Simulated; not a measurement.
## What other settings do to the phonons of CaMgCl2 (built on the sites of a database entry of CaCl)

Which inputs matter for the phonons of CaMgCl2 (built on the sites of a database entry of CaCl), and which break the run?

Calculated with an electronic-structure code; DFT PBEsol, scalar-relativistic, plane waves, norm-conserving pseudopotentials.

Most raw output is cut from this account.

The structure was built from a prototype and need not be the compound's stable phase.

### 1. The starting structure

It takes space group P4mm (No. 99, tetragonal). Conventional cell: a = 3.439 Å, b = 3.439 Å, c = 8.163 Å, α = 90.00°, β = 90.00°, γ = 90.00°. Nearest to Mg lie 4 Cl at 2.73 Å. Nearest to Ca lie 4 Cl at 2.79 Å. Nearest to Cl lie 4 Ca at 2.79 Å. Cl has 4 Mg at 2.73 Å nearest. Farther neighbours and most contacts between anions are not listed.

### 2. Modes at Γ

The cell comes from relaxations at this level that are not shown. The zone centre comes first: it holds the modes that light can see, as far as symmetry allows. No field response is asked, since the mesh shows no gap.

input.yaml

```yaml
crystal:
  lattice:
    - [3.4388952826, 0.0, 0.0]
    - [0.0, 3.4388952826, 0.0]
    - [0.0, 0.0, 8.1631752804]
  atoms:
    - { symbol: Mg, position: [0.0, 0.5, 0.1674194911] }
    - { symbol: Ca, position: [0.5, 0.0, 0.839983771] }
    - { symbol: Cl, position: [0.0, 0.5, 0.6725275582] }
    - { symbol: Cl, position: [0.5, 0.0, 0.3200691798] }
kpoints:
  mp_grid: { grid: [12, 12, 6] }
hamiltonian:
  xc: pbesol
  pseudopotentials: { kind: nc }
scf:
  occupations: { method: methfessel_paxton, width: 0.2 }
output:
  eigenvalues: true
phonons:
  method: dfpt
```

Launch:

```bash
$ dft run input.yaml --threads 8 --pin off --max-ram 14336MiB --backend cpu --events-out ev --progress --plain --runs-dir out
```

Elapsed: 2.5 min, on 8 threads of Arm Neoverse V2, shared host; peak memory 4.9 GiB.

Numbers from this step:

```yaml
volume_per_atom: 24.13 Å³
gap_on_the_k_mesh: 0 eV
sum_rule_residual_before_enforcement: 0.006791 eV/Å²
point_group: 4mm
highest_optical_mode_at_the_zone_centre_no_lo_to_term: 276.1 cm⁻¹
lowest_optical_zone_centre_mode: 47.19 cm⁻¹
```

Patterns of degenerate modes are one choice out of their space. The modes at Γ (shares of kinetic energy by element, %):

| mode | frequency (cm⁻¹) | symmetry | Mg % | Ca % | Cl % |
| --- | --- | --- | --- | --- | --- |
| 1 | 0.0 | acoustic | 18 | 30 | 52 |
| 2 | 0.0 | acoustic | 18 | 30 | 52 |
| 3 | 0.0 | acoustic | 18 | 30 | 52 |
| 4 | 47.2 | E | 3 | 14 | 83 |
| 5 | 47.2 | E | 3 | 14 | 83 |
| 6 | 82.9 | E | 78 | 6 | 16 |
| 7 | 82.9 | E | 78 | 6 | 16 |
| 8 | 117.1 | A1 | 7 | 26 | 67 |
| 9 | 179.2 | E | 1 | 50 | 49 |
| 10 | 179.2 | E | 1 | 50 | 49 |
| 11 | 197.3 | A1 | 22 | 24 | 54 |
| 12 | 276.1 | A1 | 53 | 20 | 27 |

Displacements in mode 5 (47.2 cm⁻¹), the largest set to 1:
```
Mg1 -0.24  0.01  0.00
Ca2 -0.41  0.02  0.00
Cl3 -0.37  0.02  0.00
Cl4  1.00 -0.04  0.00
```

Displacements in mode 10 (179.2 cm⁻¹), the largest set to 1:
```
Mg1 -0.18 -0.01  0.00
Ca2  0.96  0.05  0.00
Cl3 -1.00 -0.06  0.00
Cl4  0.04  0.00  0.00
```

Before it was imposed, the acoustic sum rule was missed by 0.0068 eV/Å². Small misses are needed for a sound result but don't prove that mesh and cutoff are converged. The lowest optical mode is real, 47.2 cm⁻¹.

### 3. Phonons on a q mesh

The mesh has a single point along some directions, so zone-edge points there are not solved. Linear response on a 2×2×1 q mesh gives force constants as far as a supercell of that size would.

input.yaml, as its differences from that of step 2:

```diff
@@ -21 +21,9 @@
   method: dfpt
+  qmesh: [2, 2, 1]
+  temperatures: { t_max: 1000, t_step: 50 }
+  qpath:
+    path:
+      - [[0.0, 0.0, 0.0], [0.0, 0.5, 0.0], [0.5, 0.5, 0.0], [0.0, 0.0, 0.0], [0.0, 0.0, 0.5], [0.0, 0.5, 0.5], [0.5, 0.5, 0.5], [0.0, 0.0, 0.5]]
+      - [[0.0, 0.5, 0.0], [0.0, 0.5, 0.5]]
+      - [[0.5, 0.5, 0.0], [0.5, 0.5, 0.5]]
+    npoints: 10
```

The job ended after 6.6 min (8 threads; peak memory 3.8 GiB).

This step gave:

```yaml
sum_rule_residual_before_enforcement: 0.006796 eV/Å²
lowest_mode_on_the_q_mesh_acoustic_modes_at_gamma_apart: -33.17 cm⁻¹
highest_frequency_at_a_solved_wavevector_no_lo_to_term_at_gamma: 276.1 cm⁻¹
```

Frequencies (cm⁻¹) solved at each irreducible wavevector; negative means imaginary. Frequencies by wavevector, by row:

| q in reciprocal lattice units | star | mode 1 | mode 2 | mode 3 | mode 4 | mode 10 | mode 11 | mode 12 |
| --- | --- | --- | --- | --- | --- | --- | --- | --- |
| 0 0 0 | 1 | 0 | 0 | 0 | 47.2 | 179.2 | 197.3 | 276.1 |
| 0 -0.5 0 | 2 | -33.2 | 78.5 | 79.2 | 104.1 | 212.8 | 245.3 | 267.1 |
| -0.5 -0.5 0 | 1 | 98.3 | 138.1 | 138.8 | 148.4 | 171.6 | 228.3 | 228.3 |

Symmetry leaves 3 wavevectors to solve. The lowest mode among them, the acoustic zeros apart, lies at q = (0, -0.5, 0) and is imaginary, 33.2i cm⁻¹, so the energy falls along it.

### 4. Test: finite displacements in the unit cell alone

The change under test: finite displacements in the unit cell alone. Against the base run the input also has a cap on SCF iterations.

input.yaml, the sections that differ from step 3:

```yaml
scf:
  occupations: { method: methfessel_paxton, width: 0.2 }
  max_iter: 90
phonons:
  method: fd
# crystal, kpoints, hamiltonian, output: as in step 3
```

Elapsed: 0.02 s, on 8 threads; peak memory 0.031 GiB.

The input was rejected at the start.

The program's message: “Error: invalid value for `phonons.supercell`: required by the finite-displacement method on a deck with neither qmesh nor qpoints — the diagonal repeat sets the real-space truncation of the force cons …”

The fault put into the input: finite displacements without a supercell.

### 5. Test: Fermi-Dirac smearing 0.025 eV

The change under test: Fermi-Dirac smearing 0.025 eV. Smearing changes how the states near the Fermi level or the gap screen a displacement.

input.yaml, the sections that differ from step 4:

```yaml
scf:
  occupations: { method: fermi_dirac, width: 0.025 }
phonons:
  method: dfpt
  qmesh: [2, 2, 1]
  temperatures: { t_max: 1000, t_step: 50 }
  qpath:
    path:
      - [[0.0, 0.0, 0.0], [0.0, 0.5, 0.0], [0.5, 0.5, 0.0], [0.0, 0.0, 0.0], [0.0, 0.0, 0.5], [0.0, 0.5, 0.5], [0.5, 0.5, 0.5], [0.0, 0.0, 0.5]]
      - [[0.0, 0.5, 0.0], [0.0, 0.5, 0.5]]
      - [[0.5, 0.5, 0.0], [0.5, 0.5, 0.5]]
    npoints: 10
# crystal, kpoints, hamiltonian, output: as in step 4
```

Run time: 7 min. Hardware: 8 threads; peak memory 3.8 GiB.

This step gave:

* sum-rule residual before enforcement: 0.006806 eV/Å²
* highest optical mode at the zone centre (no LO-TO term): 276.8 cm⁻¹
* lowest optical zone-centre mode: 47.15 cm⁻¹
* lowest mode on the q mesh (acoustic modes at Γ apart): -34.23 cm⁻¹
* highest frequency at a solved wavevector (no LO-TO term at Γ): 276.8 cm⁻¹

Frequencies (cm⁻¹) solved at each irreducible wavevector; negative means imaginary. Frequencies by wavevector, by row:

| q in reciprocal lattice units | star | mode 1 | mode 2 | mode 3 | mode 4 | mode 10 | mode 11 | mode 12 |
| --- | --- | --- | --- | --- | --- | --- | --- | --- |
| 0 0 0 | 1 | 0 | 0 | 0 | 47.1 | 179.3 | 196.1 | 276.8 |
| 0 -0.5 0 | 2 | -34.2 | 78.4 | 79.2 | 103.4 | 212.8 | 245.2 | 266.8 |
| -0.5 -0.5 0 | 1 | 98.2 | 137.9 | 138.8 | 148.6 | 171.6 | 228.3 | 228.3 |

Patterns of degenerate modes are one choice out of their space. The modes at Γ (shares of kinetic energy by element, %):

| mode | frequency (cm⁻¹) | symmetry | Mg % | Ca % | Cl % |
| --- | --- | --- | --- | --- | --- |
| 1 | 0.0 | acoustic | 18 | 30 | 52 |
| 2 | 0.0 | acoustic | 18 | 30 | 52 |
| 3 | 0.0 | acoustic | 18 | 30 | 52 |
| 4 | 47.1 | E | 3 | 14 | 83 |
| 5 | 47.1 | E | 3 | 14 | 83 |
| 6 | 82.8 | E | 78 | 6 | 16 |
| 7 | 82.8 | E | 78 | 6 | 16 |
| 8 | 116.9 | A1 | 7 | 27 | 67 |
| 9 | 179.3 | E | 1 | 50 | 49 |
| 10 | 179.3 | E | 1 | 50 | 49 |
| 11 | 196.1 | A1 | 23 | 23 | 54 |
| 12 | 276.8 | A1 | 52 | 21 | 27 |

With Fermi-Dirac smearing 0.025 eV the modes on the same q mesh, paired by rank, move by up to 1.3 cm⁻¹.

### 6. Outcome

| Item | Value |
| --- | --- |
| highest optical mode at the zone centre (no LO-TO term), base | 276 cm⁻¹ |
| lowest optical zone-centre mode, base | 47.2 cm⁻¹ |
| highest optical mode at the zone centre (no LO-TO term), Fermi-Dirac smearing 0.025 eV | 277 cm⁻¹ |
| lowest optical zone-centre mode, Fermi-Dirac smearing 0.025 eV | 47.1 cm⁻¹ |

In words: With finite displacements in the unit cell alone the run was refused at the start: finite displacements without a supercell. With Fermi-Dirac smearing 0.025 eV the modes on the same q mesh, paired by rank, move by up to 1.3 cm⁻¹. The base run itself has imaginary modes: it ran to its end, but the structure is not a minimum. The q mesh is too sparse to interpolate, so only the solved wavevectors are given. With no gap, or one that is small against the smearing, the frequencies hang on the k mesh and the smearing, most of all near Kohn anomalies. A phonon run warned that its eigensolver left some bands unconverged in a pass. The starting cell was built on a prototype and not taken from a measurement, so the phase need not exist. These are harmonic frequencies at zero temperature: anharmonic shifts, linewidths and thermal expansion are left out.

[Logs are printed without paths, hosts, clocks, repeated set-up lines and the standing remarks that a program may print on its own settings, such as how far it seeks lower states.]

[Hosts, paths, dates, database ids (printed as entryN), source tags and the programs' standing remarks are cut or masked in the printed files.]
